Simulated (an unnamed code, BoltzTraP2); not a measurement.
# PbO (invented, started as wurtzite): band edges, effective masses and transport, part 2 of 4

How do electrons and holes move in PbO (invented, started as wurtzite)? Find the band edges, their curvature and the transport coefficients against doping.

unnamed code; DFT PBEsol, scalar-relativistic, plane waves, PAW.

So far, gap on the ground-state mesh (eV): step 2 (a first look on a coarse mesh) 0.978; step 3 (relaxing cell and atoms) 1.83.

## Step 4: Relaxation

Gaps and masses hang on the geometry, which is therefore relaxed at this level first.

The input, input.yaml:

```yaml
crystal:
  lattice:
    - [4.1486701077, -3.411e-07, 0.0]
    - [-2.0743347585, 3.5928538758, 0.0]
    - [0.0, 0.0, 5.6632709163]
  atoms:
    - { symbol: Pb, position: [0.3333333333, 0.6666666667, -0.0189056271] }
    - { symbol: Pb, position: [0.6666666667, 0.3333333333, 0.4810943729] }
    - { symbol: O, position: [0.3333333333, 0.6666666667, 0.3939056271] }
    - { symbol: O, position: [0.6666666667, 0.3333333333, 0.8939056271] }
kpoints:
  mp_grid: { grid: [9, 9, 6] }
hamiltonian:
  xc: pbesol
scf:
  occupations: { method: gaussian, width: 0.02 }
output:
  forces: true
  stress: true
  eigenvalues: true
relax:
  adjacent_minimum: "off"
  f_tol: 0.005
  max_steps: 80
  cell: { stress_tol: 0.05 }
```

The run is started by

```
$ dft run input.yaml --threads 2 --pin off --max-ram 5120MiB --backend cpu --events-out ev --progress --plain --runs-dir out
```

Numbers of over 12 decimals in the logs are rounded to 6 here.

Output:

```text
[...]
Crystal: 4 atoms, lattice volume = 84.414 Å³
Basis set: ecut = 420 eV, 1645 PW (Γ), exchange–correlation on 60×60×80 points (8 copies of the dense FFT grid, shifted against one another)
Bands: 24, of which v1, the nominal top of the filled ones, is band 20 counted from 1 (19 counted from 0)
Symmetry: 12 space group operations
[...]
k-points: 48 of 486 (time reversal used)
[...]
--- Relaxed structure (4 steps of the walk, 4 accepted, 1 SCFs on fresh bases) ---
[...]
cell:  # Å, volume = 84.3093 Å³
    - [4.171368, -3.4293645691424663e-7, 0]
    - [-2.085684, 3.612511, 0]
    - [0, 0, 5.594842]
  atoms:
    - { symbol: Pb, position: [0.333333, 0.666667, -0.021289] }
    - { symbol: Pb, position: [0.666667, 0.333333, 0.478711] }
    - { symbol: O, position: [0.333333, 0.666667, 0.396289] }
    - { symbol: O, position: [0.666667, 0.333333, 0.896289] }
[key lines of the parts left out:]
SCF converged after 5 iterations
Free energy (F): -24630.160453 eV
Fermi energy:    8.775124 eV
P = ⅓ Tr σ = 0.0017 GPa (0.017 kbar)
```

Wall time 27 s (2 threads of Arm Neoverse V1, shared host); peak memory 0.38 GiB; 54 s of CPU time.

The steps of the relaxation:

```tsv
step	energy less that of the first step (eV)	largest force component (eV/Å)	pressure (GPa)	volume (Å³)
1	0.0000	0.0014	0.15	84.41
2	-0.0004	0.0008	-0.10	84.62
3	-0.0016	0.0068	0.02	84.29
4	-0.0016	0.0022	0.00	84.31
5*	-0.0016	0.0021	0.00	84.31
```

Relaxation steps marked * repeat the geometry before them on a plane-wave basis chosen anew for their cell, so energy and pressure can jump there.

The run keeps the 12 symmetry operations that it works with, so distortions that break them were not tested.

```tsv
conventional cell, symmetrised	before	after	change
a (Å)	4.149	4.171	+0.5 %
b (Å)	4.149	4.171	+0.5 %
c (Å)	5.663	5.595	-1.2 %
volume (Å³/atom)	21.10	21.08	-0.1 %
```

The atoms that moved most (Å, as changes of fractional coordinates times the final cell):

```tsv
atom	dx	dy	dz	length
O3	0.000	0.000	0.013	0.013
Pb1	0.000	0.000	-0.013	0.013
Pb2	0.000	0.000	-0.013	0.013
O4	0.000	0.000	0.013	0.013
```

The relaxed structure:

```xyz
4
Lattice="4.1714 0.0000 0.0000 -2.0857 3.6125 0.0000 0.0000 0.0000 5.5948" Properties=species:S:1:pos:R:3 pbc="T T T"
Pb    0.0000    2.4083   -0.1191
Pb    2.0857    1.2042    2.6783
O     0.0000    2.4083    2.2172
O     2.0857    1.2042    5.0146
```

This step gave:

| Quantity | Value |
| --- | --- |
| free energy | -24630.1605 eV |
| pressure | 0.001725 GPa |
| energy per atom | -6157.5401 eV |
| volume per atom | 21.08 Å³ |
| CBM k | 0, 0.4444, 0.3333 |
| gap on the ground-state mesh | 1.764 eV |
| direct gap on the ground-state mesh | 1.964 eV |

The relaxation ends with a largest force component of 0.0021 eV/Å and a pressure of 0.00 GPa.

## Step 5: Tighter thresholds

The runs that follow take small differences, which need a base closer to rest than an ordinary relaxation gives.

The input, input.yaml:

```yaml
crystal:
  lattice:
    - [4.1713681945, -3.429e-07, 0.0]
    - [-2.0856838003, 3.6125109964, 0.0]
    - [0.0, 0.0, 5.5948422384]
  atoms:
    - { symbol: Pb, position: [0.3333333333, 0.6666666667, -0.0212893219] }
    - { symbol: Pb, position: [0.6666666667, 0.3333333333, 0.4787106781] }
    - { symbol: O, position: [0.3333333333, 0.6666666667, 0.3962893219] }
    - { symbol: O, position: [0.6666666667, 0.3333333333, 0.8962893219] }
kpoints:
  mp_grid: { grid: [9, 9, 6] }
hamiltonian:
  xc: pbesol
scf:
  occupations: { method: fixed }
output:
  forces: true
  stress: true
  eigenvalues: true
  write_density: true
  write_potential: true
  elf: true
  volumetric_format: npy
relax:
  adjacent_minimum: "off"
  f_tol: 0.001
  max_steps: 60
  cell: { stress_tol: 0.01 }
```

Output:

```text
[...]
Crystal: 4 atoms, lattice volume = 84.309 Å³
Basis set: ecut = 420 eV, 1645 PW (Γ), exchange–correlation on 60×60×80 points (8 copies of the dense FFT grid, shifted against one another)
Bands: 24, of which v1, the nominal top of the filled ones, is band 20 counted from 1 (19 counted from 0)
Symmetry: 12 space group operations
[...]
k-points: 48 of 486 (time reversal used)
[...]
SCF iter   1: F=—  HF=-24630.234872 eV  |F-HF|=—  |Δ(HF+E_count)|=         —  Δρ=2.16e-2  dr2=4.05e-1  ethr=1.77e-3  ⟨swp⟩=5.0  Hψ=4316  notcnv=0  defer=87
[...]
SCF iter   8: F=-24630.160453 eV  HF=-24630.160453 eV  |F-HF|=1.36e-9  |Δ(HF+E_count)|=   2.52e-9  Δρ=1.73e-6  dr2=1.98e-9  ethr=2.50e-10  ⟨swp⟩=9.5  Hψ=7876  notcnv=0
SCF 1 converged in 8 iterations: F = -24630.160453 eV  dr2 = 1.98e-9
[...]
relax step   1: F+E_penalty+E_count = -24630.16045340 eV  Δ(F+E_penalty+E_count) = +0.000e0 eV  max|allowed force component| = 2.133e-3 eV/Å  Δτ_max = 0.0000 Å  P = +0.002 GPa  Ω = 84.309 Å³  (8 SCF iters, dr2 threshold 1.00e-7 eV, accepted)
Crystal: 4 atoms, lattice volume = 84.282 Å³
Basis set: ecut = 420 eV, 1633 PW (Γ), exchange–correlation on 60×60×80 points (8 copies of the dense FFT grid, shifted against one another)
[...]
SCF iter   6: F=-24630.160536 eV  HF=-24630.160536 eV  |F-HF|=1.49e-10  |Δ(HF+E_count)|=  9.28e-10  Δρ=7.81e-7  dr2=5.34e-10  ethr=8.90e-12  ⟨swp⟩=10.5  Hψ=8426  notcnv=0
SCF 2 converged in 6 iterations: F = -24630.160536 eV  dr2 = 5.34e-10
[...]
relax step   2: F+E_penalty+E_count = -24630.16053576 eV  Δ(F+E_penalty+E_count) = -8.235e-5 eV  max|allowed force component| = 2.107e-3 eV/Å  Δτ_max = 0.0011 Å  P = +0.007 GPa  Ω = 84.282 Å³  energy of the carried Pulay correction = +5.399e-5 eV  (6 SCF iters, dr2 threshold 3.56e-9 eV, accepted)
Crystal: 4 atoms, lattice volume = 84.272 Å³
[...]
SCF iter   6: F=-24630.160570 eV  HF=-24630.160570 eV  |F-HF|=2.11e-10  |Δ(HF+E_count)|=   3.13e-9  Δρ=4.23e-7  dr2=1.57e-10  ethr=1.77e-12  ⟨swp⟩=10.1  Hψ=8261  notcnv=0
SCF 3 converged in 6 iterations: F = -24630.160570 eV  dr2 = 1.57e-10
relax step   3: F+E_penalty+E_count = -24630.16057009 eV  Δ(F+E_penalty+E_count) = -3.433e-5 eV  max|allowed force component| = 8.677e-4 eV/Å  Δτ_max = 0.0021 Å  P = -0.024 GPa  Ω = 84.272 Å³  energy of the carried Pulay correction = +7.208e-5 eV  (6 SCF iters, dr2 threshold 7.10e-10 eV, accepted)
[...]
relax step   4: F+E_penalty+E_count = -24630.16066834 eV  Δ(F+E_penalty+E_count) = -9.825e-5 eV  max|allowed force component| = 2.421e-4 eV/Å  Δτ_max = 0.0001 Å  P = +0.019 GPa  Ω = 84.223 Å³  energy of the carried Pulay correction = +1.698e-4 eV  (5 SCF iters, dr2 threshold 1.52e-9 eV, accepted)
[...]
relax step   5: F+E_penalty+E_count = -24630.16062202 eV  Δ(F+E_penalty+E_count) = +4.632e-5 eV  max|allowed force component| = 5.010e-5 eV/Å  Δτ_max = 0.0002 Å  P = +0.000 GPa  Ω = 84.247 Å³  energy of the carried Pulay correction = +1.220e-4 eV  (5 SCF iters, dr2 threshold 9.99e-10 eV, accepted)
[...]
SCF iter   6: F=-24630.160452 eV  HF=-24630.160452 eV  |F-HF|=3.64e-12  |Δ(HF+E_count)|=  3.64e-12  Δρ=2.07e-8  dr2=3.98e-13  ethr=1.00e-12  ⟨swp⟩=9.8  Hψ=6792  notcnv=0
SCF 6 converged in 6 iterations: F = -24630.160452 eV  dr2 = 3.98e-13
relax step   6: F+E_penalty+E_count = -24630.16045193 eV  Δ(F+E_penalty+E_count) = +1.701e-4 eV  max|allowed force component| = 6.340e-5 eV/Å  Δτ_max = 0.0000 Å  P = -0.002 GPa  Ω = 84.247 Å³  stress off target by 6.33e-3 GPa  SCF on the basis re-selected at this cell (its energy is not comparable with the rows above)  (6 SCF iters)
[...]
SCF converged after 6 iterations
Free energy (F): -24630.160452 eV
[...]
Internal energy: -24630.160452 eV  (E = F + TS)
E sigma→0 (E₀):  -24630.160452 eV
Fermi energy:    7.911140 eV
[...]
--- Forces (eV/Å), atoms counted from 1 ---
  atom   1  Pb     0.00000000    -0.00000000     0.00006346
  atom   2  Pb     0.00000000     0.00000000     0.00006346
  atom   3  O     -0.00000000     0.00000000    -0.00006333
  atom   4  O      0.00000000    -0.00000000    -0.00006333
  max |Σ_I F_I| component: 2.57e-7 eV/Å
--- Stress (GPa, compression-positive) ---
       -0.000039      -0.000000       0.000000
        0.000000      -0.000039      -0.000000
        0.000000      -0.000000      -0.006326
  P = ⅓ Tr σ = -0.0021 GPa (-0.021 kbar)
--- Band table (eV; the first three rows and the last of 48) ---
  k-point 0: bands = [... 16 lower, 4.8505, 5.6264, 5.6264, 5.6487, 11.6450, 12.5286, 12.5286, 13.2257]
  k-point 1: bands = [... 16 lower, 4.9067, 5.5806, 5.5806, 5.8368, 11.4814, 12.5130, 12.5130, 13.1124]
  k-point 2: bands = [... 16 lower, 5.4495, 5.4495, 5.6371, 6.2061, 11.2062, 12.5191, 12.5191, 12.6053]
  k-point 47: bands = [... 16 lower, 5.4617, 5.4617, 7.9111, 7.9111, 9.8559, 9.8559, 11.2867, 11.2867]
--- Relaxed structure (5 steps of the walk, 5 accepted, 1 SCFs on fresh bases) ---
[...]
cell:  # Å, volume = 84.2469 Å³
    - [4.174851, -3.4318047691829776e-7, 0]
    - [-2.087425, 3.615527, 0]
    - [0, 0, 5.581379]
  atoms:
    - { symbol: Pb, position: [0.333333, 0.666667, -0.021859] }
    - { symbol: Pb, position: [0.666667, 0.333333, 0.478141] }
    - { symbol: O, position: [0.333333, 0.666667, 0.396859] }
    - { symbol: O, position: [0.666667, 0.333333, 0.896859] }
```

Elapsed: 34 s, on 2 threads; peak memory 0.38 GiB; 66 s of CPU time.

Relaxation path:

```tsv
step	energy less that of the first step (eV)	largest force component (eV/Å)	pressure (GPa)	volume (Å³)
1	0.0000	0.0021	0.00	84.31
2	-0.0001	0.0021	0.01	84.28
3	-0.0001	0.0009	-0.02	84.27
4	-0.0002	0.0002	0.02	84.22
5	-0.0002	0.0001	0.00	84.25
6*	0.0000	0.0001	0.00	84.25
```

Relaxation steps marked * repeat the geometry before them on a plane-wave basis chosen anew for their cell, so energy and pressure can jump there.

The run keeps the 12 symmetry operations that it works with, so distortions that break them were not tested.

```tsv
conventional cell, symmetrised	before	after	change
a (Å)	4.171	4.175	+0.1 %
b (Å)	4.171	4.175	+0.1 %
c (Å)	5.595	5.581	-0.2 %
volume (Å³/atom)	21.08	21.06	-0.1 %
```

This step gave:

* pressure: -0.002135 GPa
* volume per atom: 21.06 Å³
* gap on the ground-state mesh: 1.754 eV
* direct gap on the ground-state mesh: 1.945 eV

ELF in the ac plane at fractional y = 0.333, with atoms of Pb and O within 0.2 Å of it. It is the smooth field of the valence electrons, not physical close to the nuclei.

Values, 18 rows by 14 columns, each cell a mean:
```
0.20 0.31 0.39 0.36 0.22 0.17 0.48 0.77 0.77 0.65 0.74 0.81 0.58 0.24
0.18 0.28 0.36 0.32 0.20 0.18 0.54 0.79 0.68 0.39 0.59 0.80 0.64 0.28
0.14 0.22 0.30 0.26 0.16 0.18 0.52 0.76 0.76 0.64 0.73 0.80 0.60 0.27
0.10 0.13 0.19 0.16 0.11 0.14 0.38 0.62 0.76 0.78 0.77 0.70 0.44 0.20
0.06 0.06 0.07 0.07 0.06 0.09 0.18 0.29 0.41 0.46 0.43 0.35 0.21 0.12
0.06 0.04 0.03 0.04 0.05 0.09 0.16 0.20 0.23 0.24 0.23 0.21 0.18 0.12
0.10 0.05 0.04 0.05 0.08 0.17 0.29 0.35 0.35 0.33 0.35 0.36 0.31 0.22
0.15 0.09 0.10 0.09 0.13 0.24 0.40 0.41 0.22 0.13 0.19 0.35 0.42 0.31
0.16 0.13 0.17 0.15 0.14 0.26 0.42 0.33 0.06 0.01 0.04 0.21 0.43 0.33
0.16 0.18 0.27 0.22 0.15 0.23 0.40 0.31 0.05 0.01 0.03 0.19 0.41 0.31
0.15 0.21 0.32 0.27 0.16 0.20 0.37 0.39 0.19 0.09 0.15 0.32 0.40 0.27
0.14 0.21 0.30 0.25 0.15 0.17 0.32 0.43 0.44 0.41 0.43 0.45 0.35 0.22
0.11 0.15 0.21 0.18 0.12 0.12 0.24 0.37 0.45 0.47 0.46 0.41 0.28 0.15
0.07 0.09 0.12 0.11 0.08 0.07 0.12 0.20 0.28 0.31 0.29 0.24 0.14 0.08
0.07 0.10 0.13 0.12 0.08 0.06 0.05 0.07 0.09 0.10 0.10 0.08 0.06 0.05
0.13 0.21 0.25 0.23 0.15 0.09 0.07 0.11 0.17 0.20 0.18 0.13 0.08 0.07
0.20 0.31 0.37 0.35 0.23 0.14 0.17 0.36 0.57 0.63 0.59 0.46 0.21 0.12
0.21 0.33 0.40 0.37 0.24 0.16 0.31 0.61 0.79 0.81 0.80 0.72 0.39 0.17
```
Columns run along a (4.2 Å), rows up along c (5.6 Å). Atoms in or near the plane, at fractional coordinates: Pb at (0.67, 0.48), O at (0.67, 0.90).

Electrostatic potential energy in the ac plane at fractional y = 0.333, with atoms of Pb and O within 0.2 Å of it. With pseudopotentials it is smooth inside the atoms' cores, unlike the true potential.

Ten even steps from '_' (-34 eV) to '@' (12 eV), each cell a mean:
```
%%%%%%%%%%@@@@##..__..++@@@@
@@%%%%%%@@@@@@**______--@@@@
@@@@@@@@@@@@@@##..__..++@@@@
@@@@@@@@@@@@@@@@**==++%%@@@@
@@@@@@@@@@@@@@@@@@%%@@@@@@@@
@@@@@@@@@@@@@@%%##**##%%%%@@
@@@@@@@@@@@@%%++::..::==##%%
@@@@@@@@@@%%++..__..____==%%
@@@@@@@@@@%%==__..--::__::##
@@@@@@@@@@%%--__::--::__::##
@@@@@@@@@@%%++..__..____==%%
@@@@@@@@@@@@##++......--##%%
@@@@@@@@@@@@%%%%******##%%@@
@@@@@@@@@@@@@@@@@@%%@@@@@@@@
@@@@@@@@@@@@@@@@@@@@@@@@@@@@
@@@@@@@@@@@@@@@@@@@@@@@@@@@@
@@%%%%%%@@@@@@@@@@@@@@@@@@@@
%%%%%%%%%%@@@@@@##++**@@@@@@
```
Columns run along a (4.2 Å; values clipped at the 3rd and 97th percentile), rows up along c (5.6 Å). Atoms in or near the plane, at fractional coordinates: Pb at (0.67, 0.48), O at (0.67, 0.90).

Valence density in the ac plane at fractional y = 0.333, with atoms of Pb and O within 0.2 Å of it. It is the smooth field of the valence electrons, not physical close to the nuclei.

Values in units of 1e0 e/Å³, 18 rows by 14 columns, each cell a mean:
```
0.2 0.2 0.3 0.3 0.2 0.2 0.4 1.1 3.5 5.3 4.1 1.9 0.5 0.2
0.2 0.2 0.2 0.2 0.2 0.2 0.5 1.5 5.0 7.1 5.7 2.6 0.6 0.2
0.1 0.1 0.1 0.1 0.1 0.1 0.4 1.1 3.5 5.3 4.1 1.9 0.5 0.2
0.1 0.1 0.1 0.1 0.1 0.1 0.2 0.5 1.4 2.0 1.6 0.8 0.3 0.1
0.1 0.0 0.0 0.0 0.1 0.1 0.1 0.3 0.5 0.6 0.5 0.3 0.2 0.1
0.1 0.0 0.0 0.0 0.0 0.1 0.2 0.3 0.5 0.6 0.5 0.3 0.2 0.1
0.1 0.0 0.0 0.0 0.1 0.1 0.3 0.6 1.2 1.5 1.3 0.8 0.3 0.2
0.1 0.1 0.1 0.1 0.1 0.2 0.6 1.5 3.5 4.7 3.9 2.2 0.7 0.3
0.1 0.1 0.1 0.1 0.1 0.2 0.9 2.4 6.0 8.4 6.8 3.7 1.1 0.4
0.2 0.1 0.1 0.1 0.1 0.3 0.9 2.5 6.3 8.8 7.1 3.8 1.2 0.4
0.2 0.1 0.1 0.1 0.1 0.2 0.6 1.7 3.9 5.3 4.4 2.5 0.8 0.3
0.1 0.1 0.1 0.1 0.1 0.1 0.3 0.7 1.5 1.9 1.6 1.0 0.4 0.2
0.1 0.1 0.1 0.1 0.1 0.1 0.2 0.3 0.5 0.6 0.5 0.4 0.2 0.1
0.1 0.1 0.1 0.1 0.1 0.1 0.1 0.1 0.2 0.2 0.2 0.1 0.1 0.1
0.1 0.1 0.1 0.1 0.1 0.1 0.1 0.1 0.1 0.1 0.1 0.1 0.1 0.1
0.1 0.1 0.1 0.1 0.1 0.1 0.1 0.1 0.1 0.1 0.1 0.1 0.1 0.1
0.1 0.2 0.2 0.2 0.1 0.1 0.1 0.2 0.3 0.4 0.4 0.2 0.1 0.1
0.2 0.2 0.3 0.2 0.2 0.2 0.2 0.5 1.1 1.5 1.2 0.7 0.3 0.2
```
Columns run along a (4.2 Å), rows up along c (5.6 Å). Atoms in or near the plane, at fractional coordinates: Pb at (0.67, 0.48), O at (0.67, 0.90).

## Step 6: Bands over the whole zone

A mesh of 18×18×10 points at fixed density shows where the extrema lie and feeds the interpolation.

The input, input.yaml:

```yaml
crystal:
  lattice:
    - [4.174851257, -3.432e-07, 0.0]
    - [-2.0874253313, 3.6155274172, 0.0]
    - [0.0, 0.0, 5.5813787867]
  atoms:
    - { symbol: Pb, position: [0.3333333333, 0.6666666667, -0.0218594197] }
    - { symbol: Pb, position: [0.6666666667, 0.3333333333, 0.4781405803] }
    - { symbol: O, position: [0.3333333333, 0.6666666667, 0.3968594197] }
    - { symbol: O, position: [0.6666666667, 0.3333333333, 0.8968594197] }
kpoints:
  mp_grid: { grid: [9, 9, 6] }
  band_path:
    path:
      - [[0.0, 0.0, 0.0], [0.5, 0.0, 0.0], [0.33333333, 0.33333333, 0.0], [0.0, 0.0, 0.0], [0.0, 0.0, 0.5], [0.5, 0.0, 0.5], [0.33333333, 0.33333333, 0.5], [0.0, 0.0, 0.5]]
      - [[0.5, 0.0, 0.5], [0.5, 0.0, 0.0]]
      - [[0.33333333, 0.33333333, 0.5], [0.33333333, 0.33333333, 0.0]]
    npoints: 8
hamiltonian:
  xc: pbesol
scf:
  occupations: { method: gaussian, width: 0.01 }
  n_extra_bands: 10
output:
  eigenvalues: true
  boltztrap: { nscf_kmesh: [18, 18, 10] }
checkpoint:
  read: start.run
  write: ck
  compress: false
  write_wavefunctions: false
  write_every: 100000
```

Output:

```text
Warning: checkpoint.read: basis.xc_grid differs: saved 2, current 1 (points along each axis for each point of the dense box; where the key is left out runs that use forces, runs that use the stress, dielectric runs by a finite field, finite-displacement phonons, runs of phonons.displacement_patterns under a GGA or a meta-GGA, phonons by method: dfpt, dielectric runs by the response, runs on support functions, runs on [...]
[...]
Crystal: 4 atoms, lattice volume = 84.247 Å³
Basis set: ecut = 420 eV, 1633 PW (Γ)
Bands: 30, of which v1, the nominal top of the filled ones, is band 20 counted from 1 (19 counted from 0)
Symmetry: 12 space group operations
[...]
k-points: 48 of 486 (time reversal used)
[...]
SCF iter   1: F=—  HF=-24630.160461 eV  |F-HF|=—  |Δ(HF+E_count)|=         —  Δρ=8.64e-7  dr2=2.12e-10  ethr=5.91e-8  ⟨swp⟩=4.2  Hψ=11963  notcnv=0
eigensolver tolerance schedule: the retry pair's looser diagonalisation over-reported the residual by 111330.16 of it (diagonalisation noise at an unbounded share of the residual, at the tolerance the schedule requests for it); recorded, not acted on — ethr = c·dr2/N_el stays at c = 1.0e-1
[...]
SCF iter   2: F=-24630.160461 eV  HF=-24630.160461 eV  |F-HF|=3.06e-10  |Δ(HF+E_count)|=  6.00e-10  Δρ=8.69e-7  dr2=4.75e-10  ethr=1.00e-12  ⟨swp⟩=6.4  Hψ=5714  notcnv=0
SCF 1 converged in 2 iterations: F = -24630.160461 eV  dr2 = 4.75e-10
[...]
NSCF: frozen V_eff on 75 k-points
[...]
SCF converged after 2 iterations
Free energy (F): -24630.160461 eV
[...]
Internal energy: -24630.160461 eV  (E = F + TS)
E sigma→0 (E₀):  -24630.160461 eV
Fermi energy:    8.788123 eV
[...]
--- Band table (eV; the first three rows and the last of 48) ---
  k-point 0: bands = [... 16 lower, 4.8505, 5.6264, 5.6264, 5.6487, 11.6450, 12.5286, 12.5286, 13.2257, ... 6 higher]
  k-point 1: bands = [... 16 lower, 4.9067, 5.5806, 5.5806, 5.8368, 11.4814, 12.5130, 12.5130, 13.1124, ... 6 higher]
  k-point 2: bands = [... 16 lower, 5.4495, 5.4495, 5.6371, 6.2061, 11.2062, 12.5191, 12.5191, 12.6053, ... 6 higher]
  k-point 47: bands = [... 16 lower, 5.4617, 5.4617, 7.9111, 7.9111, 9.8559, 9.8559, 11.2867, 11.2867, ... 6 higher]
```

It took 30 s on 2 threads; peak memory 0.49 GiB; 60 s of CPU time.

The electronic bands at the labelled points (eV, zero at the Fermi level of the run; v1 is the highest filled band, c1 the lowest empty one):

```tsv
point	v4	v3	v2	v1	c1	c2	c3	c4
Γ	-3.94	-3.16	-3.16	-3.14	2.86	3.74	3.74	4.44
halfway	-3.46	-3.37	-2.58	-2.31	1.84	3.01	3.30	4.24
M	-3.99	-3.58	-1.92	-1.79	1.17	2.56	3.89	4.38
halfway	-4.11	-3.85	-1.53	-1.31	1.50	2.78	3.93	3.97
K	-4.45	-4.04	-1.10	-1.10	2.25	3.22	3.22	3.41
halfway	-3.54	-3.53	-2.30	-1.97	1.81	2.96	3.03	4.50
Γ	-3.94	-3.16	-3.16	-3.14	2.86	3.74	3.74	4.44
halfway	-3.58	-3.26	-3.26	-2.76	2.54	3.72	3.72	4.21
A	-3.53	-3.53	-2.54	-2.54	2.63	2.63	3.84	3.84
halfway	-3.67	-3.67	-1.90	-1.90	1.36	1.36	4.03	4.03
L	-3.63	-3.63	-1.59	-1.59	0.89	0.89	3.82	3.82
halfway	-3.42	-3.42	-1.21	-1.21	0.95	0.95	3.07	3.07
H	-3.33	-3.33	-0.88	-0.88	1.07	1.07	2.50	2.50
halfway	-3.58	-3.58	-1.69	-1.69	1.23	1.23	3.63	3.63
A	-3.53	-3.53	-2.54	-2.54	2.63	2.63	3.84	3.84
jump to L	-3.63	-3.63	-1.59	-1.59	0.89	0.89	3.82	3.82
halfway	-3.75	-3.55	-2.01	-1.56	0.96	1.74	3.60	4.65
M	-3.99	-3.58	-1.92	-1.79	1.17	2.56	3.89	4.38
jump to H	-3.33	-3.33	-0.88	-0.88	1.07	1.07	2.50	2.50
halfway	-3.91	-3.91	-1.03	-1.03	2.01	2.01	2.30	2.96
K	-4.45	-4.04	-1.10	-1.10	2.25	3.22	3.22	3.41
```

On this path the gap is indirect, 1.69 eV, with the valence top at H and the conduction bottom between L and M. The least direct gap is 1.95 eV.

[end of part 2 of 4]

[Launcher and loader lines and one remark on files are left out of these logs.]

[Logs are printed without paths, hosts, clocks, repeated set-up lines and the standing remarks that a program may print on its own settings, such as how far it seeks lower states.]

[Hosts, paths, dates, database ids (printed as entryN), source tags and the programs' standing remarks are cut or masked in the printed files.]
